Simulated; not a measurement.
# Calculated records

**Gaps and forces of random alloy of the tetragonal HfO2 with Si on Hf sites line, x = 0.125 (96 atoms) up the ladder of functionals**

The cell holds 96 atoms: 28 Hf, 64 O and 4 Si. Its edges and angles: a = 10.065 Å, b = 10.065 Å, c = 10.368 Å, α = 90.0°, β = 90.0°, γ = 90.0°. It derives from HfO2 (tetragonal HfO2 with Si on Hf sites) and SiO2, repeated 2×2×2. tetragonal HfO2 with Si on Hf sites: 96 atoms, 4 of 32 Hf sites given to Si at random, cell and internal coordinates interpolated linearly between the end members (Vegard's rule); not relaxed, displaced by a Gaussian of 0.02 A. Lattice constants are starting values near those of PBE.

```yaml
method: Kohn-Sham DFT, PBE, PAW (set soft_2), plane waves (and 4 further levels or steps)
program: unnamed code
settings_of_one_run: cutoff 420 eV, 1×1×1 k-mesh, fixed occupations, threads 4, repeats 1×1×1, PAW set soft 2
cost: 5 runs, 5 min in all on 4 threads of AMD EPYC 9B45 (Zen 5), shared host (the runs of this entry)
notes: One k-point samples the zone, so gaps and level spacings can miss the band edges. The geometry was built by rule, was displaced at random and isn’t relaxed at this level: its force components are 0.78 eV/Å r.m.s. The host structure and its lattice constant were typed by rule, without a check against the phase diagram. Only the Γ point is sampled, in a cell whose shortest periodic width is 10 Å. Spin–orbit coupling is left out, which matters for the levels of the heavy elements.
free_energy_per_atom: -4991.6392 eV/atom
density: 9.697 g/cm³
pressure: 2.511 GPa
r_m_s_force_component: 0.7804 eV/Å
spacing_of_highest_filled_and_lowest_empty_level: 2.236 eV
wall_time_of_the_5_dft_runs: 5 min
```

In order of size, the gap is 2.14 eV (LDA), 2.20 eV (PBEsol), 2.24 eV (PBE), 2.73 eV (r2SCAN) and 3.64 eV (HSE06). Among the changes of functional, dispersion, potentials or spin set against this reference, functional HSE06 moves the forces most, by 95 meV/Å r.m.s. (12 %).

[Logs are printed without paths, hosts, clocks, repeated set-up lines and the standing remarks that a program may print on its own settings, such as how far it seeks lower states.]

[Hosts, paths, dates, database ids (printed as entryN), source tags and the programs' standing remarks are cut or masked in the printed files.]
